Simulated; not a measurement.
# Simulated STM of Ir(100)-(3x1)-S, hollow site

Wanted: filled- and empty-state images of Ir(100)-(3x1)-S, hollow site.

Program: an electronic-structure code. Level of theory: plane-wave DFT, LDA, built-in PAW, in the first sound run; inputs show where later runs differ. Results are calculated unless marked as measured.

This is a report of a sequence of runs, with most program output left out.

## 1. Set-up

The cell holds 13 atoms: 12 Ir and 1 S. Cell: a = 8.146 Å, b = 2.715 Å, c = 24.375 Å, α = 90.0°, β = 90.0°, γ = 90.0°. Vacuum lies along c.

## 2. Relaxing the slab

The structure is relaxed first, because levels and dipoles at a surface follow the positions of the outer atoms.

The input, input.yaml:

```yaml
crystal:
  lattice:
    - [8.1458701193, 0.0, 0.0]
    - [0.0, 2.7152900398, 0.0]
    - [0.0, 0.0, 24.3747024494]
  atoms:
    - { symbol: Ir, position: [0.16666667, 0.5, 0.3487222056] }
    - { symbol: Ir, position: [0.5, 0.5, 0.3487222056] }
    - { symbol: Ir, position: [0.83333333, 0.5, 0.3487222056] }
    - { symbol: Ir, position: [0.0, 0.0, 0.427492398] }
    - { symbol: Ir, position: [0.33333333, 0.0, 0.427492398] }
    - { symbol: Ir, position: [0.66666667, 0.0, 0.427492398] }
    - { symbol: Ir, position: [0.16666667, 0.5, 0.5062625903] }
    - { symbol: Ir, position: [0.5, 0.5, 0.5062625903] }
    - { symbol: Ir, position: [0.83333333, 0.5, 0.5062625903] }
    - { symbol: Ir, position: [0.0, 0.0, 0.5850327826] }
    - { symbol: Ir, position: [0.33333333, 0.0, 0.5850327826] }
    - { symbol: Ir, position: [0.66666667, 0.0, 0.5850327826] }
    - { symbol: S, position: [0.1666666667, 0.5, 0.6512777944] }
kpoints:
  mp_grid: { grid: [4, 10, 1] }
hamiltonian:
  xc: lda
scf:
  occupations: { method: fermi_dirac, width: 0.1 }
  convergence: { dr2_threshold: 1.0e-08 }
efield:
  axis: 3
  dipole_correction: true
  ramp_position: 0.97
  ramp_width: 0.06
relax:
  f_tol: 0.015
  max_steps: 90
  constraints: [{ sites: [0, 1, 2, 3, 4, 5] }]
output:
  write_potential: true
  write_density: true
  volumetric_format: npy
```

Run with:

```bash
$ dft run input.yaml --threads 4 --pin off --max-ram 6144MiB --backend cpu --events-out ev --progress --plain --runs-dir out
```

The job ended after 99 s (4 threads of Intel Xeon Platinum 8488C (Sapphire Rapids), shared host; peak memory 2 GiB).

Relaxation path:

```
step  energy less that of the first step (eV)  largest force component (eV/Å)
   1                                   0.0000                          2.2466
   2                                  -0.3620                          0.9878
   3                                  -0.4526                          0.3526
   4                                  -0.4650                          0.0672
   5                                  -0.4654                          0.0112
```

The run keeps the 4 symmetry operations that it works with, so distortions that break them were not tested.

The atoms that moved most (Å):

```
atom      dx     dy      dz  length
 S13   0.000  0.000  -0.317   0.317
Ir12   0.000  0.000  -0.149   0.149
 Ir7   0.000  0.000  -0.066   0.066
Ir11   0.041  0.000  -0.036   0.054
Ir10  -0.041  0.000  -0.036   0.054
 Ir8   0.001  0.000  -0.028   0.028
 Ir9  -0.001  0.000  -0.028   0.028
```

Final coordinates:

```cif
data_structure
_symmetry_space_group_name_H-M 'P 1'
_symmetry_Int_Tables_number 1
_cell_length_a 8.1459
_cell_length_b 2.7153
_cell_length_c 24.3747
_cell_angle_alpha 90.000
_cell_angle_beta 90.000
_cell_angle_gamma 90.000
_cell_volume 539.13
loop_
_atom_site_label
_atom_site_type_symbol
_atom_site_fract_x
_atom_site_fract_y
_atom_site_fract_z
_atom_site_occupancy
Ir1 Ir 0.16667 0.50000 0.34872 1
Ir2 Ir 0.50000 0.50000 0.34872 1
Ir3 Ir 0.83333 0.50000 0.34872 1
Ir4 Ir 0.00000 0.00000 0.42749 1
Ir5 Ir 0.33333 0.00000 0.42749 1
Ir6 Ir 0.66667 0.00000 0.42749 1
Ir7 Ir 0.16667 0.50000 0.50356 1
Ir8 Ir 0.50013 0.50000 0.50510 1
Ir9 Ir 0.83321 0.50000 0.50510 1
Ir10 Ir 0.99494 0.00000 0.58358 1
Ir11 Ir 0.33839 0.00000 0.58358 1
Ir12 Ir 0.66667 0.00000 0.57890 1
S13 S 0.16667 0.50000 0.63828 1
```

This step gave:

```
energy at zero smearing        : -140822.5431 eV
work function, upper face      : 5.375 eV
work function, lower face      : 5.882 eV
dipole along the normal        : 0.06195 e·Å
step between the vacuum levels : -0.5068 eV
```

The relaxation took 5 steps and lowered the energy by 0.47 eV; the largest force on the free atoms ends at 0.011 eV/Å.

The work function of the upper face is 5.38 eV.

## 3. Band densities for the images

This step: plane-wave DFT, LDA, built-in PAW; Tersoff-Hamann images.

In the Tersoff-Hamann model the current follows the density of the states between the Fermi level and the bias, at the tip's place. That density is a faint tail, so the mesh is dense, empty bands are added and converged tightly, and narrow windows give the spectrum.

The input, input.yaml:

```yaml
crystal:
  lattice:
    - [8.1458701193, 0.0, 0.0]
    - [0.0, 2.7152900398, 0.0]
    - [0.0, 0.0, 24.3747024494]
  atoms:
    - { symbol: Ir, position: [0.1666666667, 0.5, 0.3487222056] }
    - { symbol: Ir, position: [0.5000000017, 0.5, 0.3487222056] }
    - { symbol: Ir, position: [0.8333333317, 0.5, 0.3487222056] }
    - { symbol: Ir, position: [1.7e-09, 0.0, 0.427492398] }
    - { symbol: Ir, position: [0.3333333317, 0.0, 0.427492398] }
    - { symbol: Ir, position: [0.6666666667, 0.0, 0.427492398] }
    - { symbol: Ir, position: [0.1666666667, 0.5, 0.5035648843] }
    - { symbol: Ir, position: [0.5001279825, 0.5, 0.50510386] }
    - { symbol: Ir, position: [0.8332053508, 0.5, 0.50510386] }
    - { symbol: Ir, position: [-0.0050550419, 0.0, 0.5835757126] }
    - { symbol: Ir, position: [0.3383883752, 0.0, 0.5835757126] }
    - { symbol: Ir, position: [0.6666666667, 0.0, 0.5788996176] }
    - { symbol: S, position: [0.1666666667, 0.5, 0.6382819884] }
kpoints:
  mp_grid: { grid: [8, 22, 1] }
hamiltonian:
  xc: lda
scf:
  occupations: { method: fermi_dirac, width: 0.05 }
  convergence: { dr2_threshold: 1.0e-09 }
  n_extra_bands: 26
efield:
  axis: 3
  dipole_correction: true
  ramp_position: 0.97
  ramp_width: 0.06
output:
  band_densities:
    - { e_range: [-0.05, 0] }
    - { e_range: [-0.4, 0] }
    - { e_range: [-1.2, 0] }
    - { e_range: [0, 0.05] }
    - { e_range: [0, 0.4] }
    - { e_range: [0, 1.2] }
    - { e_range: [-2.0, -1.8] }
    - { e_range: [-1.8, -1.6] }
    - { e_range: [-1.6, -1.4] }
    - { e_range: [-1.4, -1.2] }
    - { e_range: [-1.2, -1.0] }
    - { e_range: [-1.0, -0.8] }
    - { e_range: [-0.8, -0.6] }
    - { e_range: [-0.6, -0.4] }
    - { e_range: [-0.4, -0.2] }
    - { e_range: [-0.2, 0.0] }
    - { e_range: [0.0, 0.2] }
    - { e_range: [0.2, 0.4] }
    - { e_range: [0.4, 0.6] }
    - { e_range: [0.6, 0.8] }
    - { e_range: [0.8, 1.0] }
    - { e_range: [1.0, 1.2] }
    - { e_range: [1.2, 1.4] }
    - { e_range: [1.4, 1.6] }
    - { e_range: [1.6, 1.8] }
    - { e_range: [1.8, 2.0] }
  band_residual_tolerance: 0.0001
  dos: { projected: true, e_range: [-5, 4] }
  write_potential: true
  write_density: true
  volumetric_format: npy
```

Wall time 2.4 min (4 threads); peak memory 4.6 GiB.

This step gave:

```
energy at zero smearing        : -140822.5186 eV
work function, upper face      : 5.380 eV
work function, lower face      : 5.893 eV
dipole along the normal        : 0.06264 e·Å
decay constant at -0.05 V      : 1.402 Å⁻¹
decay constant at -0.4 V       : 1.339 Å⁻¹
decay constant at -1.2 V       : 1.376 Å⁻¹
decay constant at +0.05 V      : 1.373 Å⁻¹
decay constant at +0.4 V       : 1.307 Å⁻¹
decay constant at +1.2 V       : 1.258 Å⁻¹
step between the vacuum levels : -0.5125 eV
```

Tip height over the top atom over a1 and a2. Constant current at the density 2.500e-07 e/Å^3, sample bias +0.05 V.

Ten even steps from '0' (3.07 Å) to '9' (3.84 Å):
```
678999998765321000111110001235
678999998764321000111110001234
678999998764321000011100001234
678999998764321000011100001234
678999998764310000011100000134
678999998764310000001000000134
678999998764310000001000000134
678999998764310000000000000134
678999998764210000000000000124
678999998764210000000000000124
678999998764210000000000000124
678999998764310000000000000134
678999998764310000001000000134
678999998764310000001000000134
678999998764310000011100000134
678999998764321000011100001234
678999998764321000011100001234
678999998764321000111110001234
678999998765321000111110001235
678999998765321000111110001235
```
Columns: a1 from 0 to 0.967; rows upwards: a2 from 0 to 0.95.

Tip height over the top atom over a1 and a2. Constant current at the density 2.103e-06 e/Å^3, sample bias +0.4 V.

Values in Å, 12 rows by 16 columns, each cell a mean:
```
3.58 3.72 3.79 3.79 3.71 3.56 3.38 3.25 3.23 3.27 3.30 3.29 3.26 3.23 3.26 3.40
3.58 3.72 3.79 3.79 3.70 3.56 3.37 3.24 3.22 3.26 3.29 3.29 3.26 3.22 3.25 3.39
3.58 3.72 3.79 3.78 3.70 3.55 3.37 3.23 3.21 3.25 3.29 3.28 3.25 3.21 3.24 3.38
3.57 3.72 3.79 3.78 3.70 3.55 3.36 3.22 3.20 3.25 3.28 3.28 3.24 3.20 3.23 3.37
3.57 3.71 3.79 3.78 3.70 3.54 3.35 3.21 3.19 3.24 3.27 3.27 3.23 3.19 3.22 3.37
3.57 3.71 3.79 3.78 3.70 3.54 3.34 3.20 3.19 3.24 3.27 3.27 3.23 3.19 3.21 3.36
3.57 3.71 3.79 3.78 3.70 3.54 3.35 3.21 3.19 3.24 3.27 3.27 3.23 3.19 3.22 3.36
3.57 3.72 3.79 3.78 3.70 3.54 3.35 3.21 3.20 3.24 3.28 3.27 3.24 3.20 3.22 3.37
3.57 3.72 3.79 3.78 3.70 3.55 3.36 3.23 3.21 3.25 3.28 3.28 3.24 3.21 3.24 3.38
3.58 3.72 3.79 3.79 3.70 3.55 3.37 3.24 3.22 3.26 3.29 3.29 3.25 3.22 3.25 3.39
3.58 3.72 3.79 3.79 3.71 3.56 3.38 3.25 3.23 3.27 3.29 3.29 3.26 3.23 3.26 3.40
3.59 3.72 3.79 3.79 3.71 3.56 3.38 3.25 3.23 3.27 3.30 3.29 3.26 3.23 3.26 3.40
```
Columns: a1 from 0 to 0.967; rows upwards: a2 from 0 to 0.95.

Tip height over the top atom over a1 and a2. Constant current at the density 1.198e-07 e/Å^3, sample bias -0.05 V.

Values in Å, 12 rows by 16 columns, each cell a mean:
```
3.56 3.71 3.79 3.78 3.69 3.53 3.36 3.25 3.25 3.28 3.30 3.30 3.27 3.24 3.26 3.37
3.56 3.71 3.79 3.79 3.70 3.53 3.35 3.24 3.23 3.27 3.29 3.29 3.26 3.23 3.25 3.36
3.56 3.72 3.80 3.79 3.70 3.53 3.34 3.22 3.22 3.26 3.28 3.28 3.25 3.21 3.23 3.35
3.56 3.72 3.80 3.79 3.70 3.53 3.32 3.19 3.19 3.24 3.27 3.27 3.23 3.19 3.20 3.34
3.55 3.72 3.80 3.79 3.70 3.52 3.31 3.17 3.18 3.23 3.26 3.26 3.22 3.17 3.18 3.33
3.55 3.72 3.80 3.80 3.70 3.52 3.30 3.16 3.17 3.22 3.26 3.25 3.21 3.16 3.17 3.32
3.55 3.72 3.80 3.80 3.70 3.52 3.30 3.17 3.17 3.22 3.26 3.25 3.22 3.17 3.18 3.33
3.56 3.72 3.80 3.79 3.70 3.53 3.32 3.18 3.19 3.23 3.27 3.26 3.23 3.18 3.19 3.33
3.56 3.72 3.80 3.79 3.70 3.53 3.33 3.21 3.21 3.25 3.28 3.27 3.24 3.20 3.22 3.35
3.56 3.72 3.79 3.79 3.70 3.53 3.34 3.23 3.23 3.26 3.29 3.29 3.26 3.23 3.24 3.36
3.56 3.71 3.79 3.79 3.69 3.53 3.35 3.25 3.24 3.27 3.30 3.29 3.27 3.24 3.26 3.37
3.56 3.71 3.79 3.78 3.69 3.53 3.36 3.26 3.25 3.28 3.30 3.30 3.27 3.25 3.26 3.37
```
Columns: a1 from 0 to 0.967; rows upwards: a2 from 0 to 0.95.

Tip height over the top atom over a1 and a2. Constant current at the density 2.480e-06 e/Å^3, sample bias -0.4 V.

Values in Å, 12 rows by 16 columns, each cell a mean:
```
3.56 3.72 3.81 3.80 3.70 3.53 3.32 3.20 3.22 3.27 3.31 3.31 3.27 3.21 3.21 3.34
3.56 3.72 3.81 3.80 3.70 3.53 3.31 3.19 3.21 3.27 3.31 3.30 3.26 3.21 3.20 3.33
3.56 3.73 3.81 3.80 3.71 3.52 3.30 3.18 3.20 3.26 3.30 3.30 3.26 3.20 3.19 3.32
3.56 3.73 3.81 3.81 3.71 3.52 3.29 3.16 3.19 3.26 3.30 3.29 3.25 3.18 3.17 3.31
3.55 3.73 3.81 3.81 3.71 3.52 3.28 3.15 3.18 3.25 3.29 3.29 3.24 3.17 3.16 3.31
3.55 3.73 3.82 3.81 3.71 3.52 3.28 3.14 3.18 3.25 3.29 3.29 3.24 3.17 3.15 3.30
3.55 3.73 3.81 3.81 3.71 3.52 3.28 3.15 3.18 3.25 3.29 3.29 3.24 3.17 3.15 3.30
3.55 3.73 3.81 3.81 3.71 3.52 3.29 3.16 3.19 3.25 3.29 3.29 3.24 3.18 3.17 3.31
3.56 3.73 3.81 3.80 3.71 3.52 3.30 3.17 3.20 3.26 3.30 3.30 3.25 3.19 3.18 3.32
3.56 3.73 3.81 3.80 3.70 3.53 3.31 3.19 3.21 3.27 3.30 3.30 3.26 3.20 3.20 3.33
3.56 3.72 3.81 3.80 3.70 3.53 3.32 3.20 3.22 3.27 3.31 3.30 3.27 3.21 3.21 3.34
3.56 3.72 3.80 3.80 3.70 3.53 3.32 3.20 3.22 3.28 3.31 3.31 3.27 3.21 3.21 3.34
```
Columns: a1 from 0 to 0.967; rows upwards: a2 from 0 to 0.95.

Density over a1 and a2. Constant height 3.5 Å over the top atom, sample bias -1.2 V.

Ten even steps from '_' (0.23 × 1e-5 e/Å³) to '@' (1.87 × 1e-5 e/Å³):
```
::==++##%%%%%%##++==::..__________________________________..
::==++##%%%%%%##++==::..__________________________________..
::==++##%%%%%%##++==::..__________________________________..
::==++##%%@@%%##++==::..__________________________________..
::==++##%%@@%%##++==::..__________________________________..
::==**##@@@@@@##**==::..__________________________________..
::==**##@@@@@@##**==::..__________________________________..
::==**%%@@@@@@%%**==::..__________________________________..
::==**%%@@@@@@%%**==::..__________________________________..
::==**%%@@@@@@%%**==::..__________________________________..
::==**%%@@@@@@%%**==::..__________________________________..
::==**%%@@@@@@%%**==::..__________________________________..
::==**##@@@@@@##**==::..__________________________________..
::==**##@@@@@@##**==::..__________________________________..
::==++##%%@@%%##++==::..__________________________________..
::==++##%%@@%%##++==::..__________________________________..
::==++##%%%%%%##++==::..__________________________________..
::==++##%%%%%%##++==::..__________________________________..
::==++##%%%%%%##++==::..__________________________________..
::==++##%%%%%%##++==::..__________________________________..
```
Columns: a1 from 0 to 0.967; rows upwards: a2 from 0 to 0.95.

Local density of states 4 A over the top atom against energy, zero at the Fermi level; values in e/(Å³ eV):

```
energy (eV)  mean over the cell  over S (atom 13)  over Ir (atom 10)
      -1.90              1.1e-6            3.2e-6             1.4e-6
      -1.70              5.4e-7            1.3e-6             6.4e-7
      -1.50              4.6e-7            1.2e-6             5.1e-7
      -1.30              7.6e-7            2.4e-6             8.0e-7
      -1.10              1.2e-6            3.4e-6             1.3e-6
      -0.90              1.2e-6            3.3e-6             1.2e-6
      -0.70              1.0e-6            2.8e-6             1.1e-6
      -0.50              1.5e-6            4.1e-6             1.7e-6
      -0.30              1.7e-6            4.3e-6             1.9e-6
      -0.10              1.5e-6            3.4e-6             1.6e-6
      -0.03              5.8e-7            1.4e-6             6.3e-7
       0.03              1.3e-6            3.2e-6             1.5e-6
       0.10              1.3e-6            3.0e-6             1.5e-6
       0.30              1.5e-6            3.0e-6             1.7e-6
       0.50              2.6e-6            6.1e-6             3.2e-6
       0.70              3.5e-6            8.6e-6             4.3e-6
       0.90              1.6e-6            3.1e-6             2.0e-6
       1.10              2.7e-6            4.4e-6             3.3e-6
       1.30              4.8e-6            9.3e-6             6.4e-6
       1.50              4.7e-6            1.1e-5             6.1e-6
       1.70              9.9e-6            2.1e-5             1.3e-5
       1.90              1.0e-5            2.4e-5             1.4e-5
```

States from -0.4 to 0 eV. Planar mean of the window's density against height over the top atom:

```
height over the top atom (Å)  planar mean of the window's density (e/Å³)
                        1.50                                      5.5e-4
                        1.75                                      2.8e-4
                        2.00                                      1.4e-4
                        2.25                                      7.3e-5
                        2.50                                      3.7e-5
                        2.75                                      1.9e-5
                        3.00                                      9.6e-6
                        3.25                                      4.9e-6
                        3.50                                      2.5e-6
                        3.75                                      1.3e-6
                        4.00                                      6.5e-7
                        4.25                                      3.3e-7
                        4.50                                      1.7e-7
                        4.75                                      8.8e-8
                        5.00                                      4.5e-8
                        5.25                                      2.4e-8
                        5.50                                      1.2e-8
                        5.75                                      6.4e-9
                        6.00                                      3.4e-9
                        6.25                                      1.8e-9
                        6.50                                     9.2e-10
                        6.75                                     4.9e-10
                        7.00                                     2.6e-10
```

Projected DOS per atom over height of the atomic layer and energy from the Fermi level. Layers: Ir3 Ir3 Ir3 Ir3 S from below.

Values in states/eV, 22 rows by 5 columns, each cell a mean:
```
0.14 0.18 0.18 0.22 0.17
0.16 0.22 0.20 0.23 0.20
0.18 0.24 0.20 0.28 0.51
0.21 0.27 0.22 0.27 0.38
0.30 0.27 0.26 0.35 0.54
0.37 0.29 0.31 0.49 0.52
0.71 0.78 0.85 0.81 0.55
1.31 1.42 1.32 0.97 0.35
1.31 1.27 1.21 0.91 0.32
1.38 1.01 0.94 1.01 0.25
1.84 0.99 0.94 1.29 0.25
1.87 0.91 0.92 1.23 0.28
1.63 0.88 0.95 1.34 0.29
1.41 0.94 0.78 1.38 0.19
2.01 1.00 1.01 1.55 0.43
1.83 0.80 0.79 1.38 0.47
1.06 0.60 0.65 1.04 0.50
1.43 1.23 1.19 1.53 0.51
1.53 1.90 1.92 1.27 0.35
0.88 1.09 1.21 1.16 0.51
0.99 1.12 1.10 0.97 0.51
1.11 1.15 1.15 1.10 0.71
```
Columns: height of the atomic layer (Å) from 8.5 to 15.6 (not evenly spaced); rows upwards: energy from the Fermi level (eV) from -4.97 to 3.92.

Band density in the ca plane at fractional y = 0.500, with atoms of Ir and S within 0.2 Å of it.

Ten steps, logarithmic in the rise over the least value, from '0' (0.00 × 1e-2 Å⁻³) to '9' (3.07 × 1e-2 Å⁻³), each cell a mean:
```
24565432244222332212332210000000000000000000
35788764222235656532222110000000000000000000
36898997311157878752111100000000000000000000
46899998400158888852111100000000000000000000
35788997311147778743232210000000000000000000
24666774223224556533444321000000000000000000
23454432233212233333454421000000000000000000
23444432234311233223454421000000000000000000
24566764223224555433444321000000000000000000
35788996311147778743332210000000000000000000
36899997400158888852111100000000000000000000
36899997301158878752111100000000000000000000
35788775222236666532222110000000000000000000
24566432234223333222232210000000000000000000
23454432344211221112222211000000000000000000
24566553333213444211211232110000000000000000
35788885222135666421112343310000000000000000
35798997300146777631012223320000000000000000
35798997300147777631012223321000000000000000
35788885222135666521112344310000000000000000
24566653233223454211211232210000000000000000
23454432344211221112222211100000000000000000
```
Columns run along c (16.0 Å, from fractional 0.28 to 0.94 of the cell), rows up along a (8.1 Å). Atoms in or near the plane, at fractional coordinates: Ir at (0.35, 0.17), Ir at (0.35, 0.50), Ir at (0.35, 0.83), Ir at (0.50, 0.17), Ir at (0.51, 0.50), Ir at (0.51, 0.83), S at (0.64, 0.17).

Band density in the ca plane at fractional y = 0.500, with atoms of Ir and S within 0.2 Å of it.

Ten steps, logarithmic in the rise over the least value, from '0' (0.00 Å⁻³) to '9' (0.25 Å⁻³), each cell a mean:
```
24555442233212444222232211000000000000000000
35677775212235676432222211000000000000000000
46899997311147887642112110000000000000000000
46899997400147888752112111000000000000000000
35788997311246787642223221000000000000000000
34677764223224666432344321100000000000000000
23444332233212343223344432100000000000000000
23444321233211333223344432100000000000000000
24566664223224566423344321100000000000000000
35788886311236777642233221000000000000000000
46899997400147888742122211000000000000000000
46899997310147887742112110000000000000000000
35787875212235776532222211000000000000000000
24555543223223454322232211000000000000000000
23444322233211232112222211000000000000000000
24565553222223454312222222110000000000000000
35788885211246777531113333321000000000000000
36899997310147888642123324431000000000000000
36899997310147888642123324431000000000000000
35788886211246777531113334321000000000000000
34566653222224555312222222210000000000000000
23444322233211232112222221000000000000000000
```
Columns run along c (16.0 Å, from fractional 0.28 to 0.94 of the cell), rows up along a (8.1 Å). Atoms in or near the plane, at fractional coordinates: Ir at (0.35, 0.17), Ir at (0.35, 0.50), Ir at (0.35, 0.83), Ir at (0.50, 0.17), Ir at (0.51, 0.50), Ir at (0.51, 0.83), S at (0.64, 0.17).

[end of part 1 of 2]

[Logs are printed without paths, hosts, clocks, repeated set-up lines and the standing remarks that a program may print on its own settings, such as how far it seeks lower states.]

[Hosts, paths, dates, database ids (printed as entryN), source tags and the programs' standing remarks are cut or masked in the printed files.]
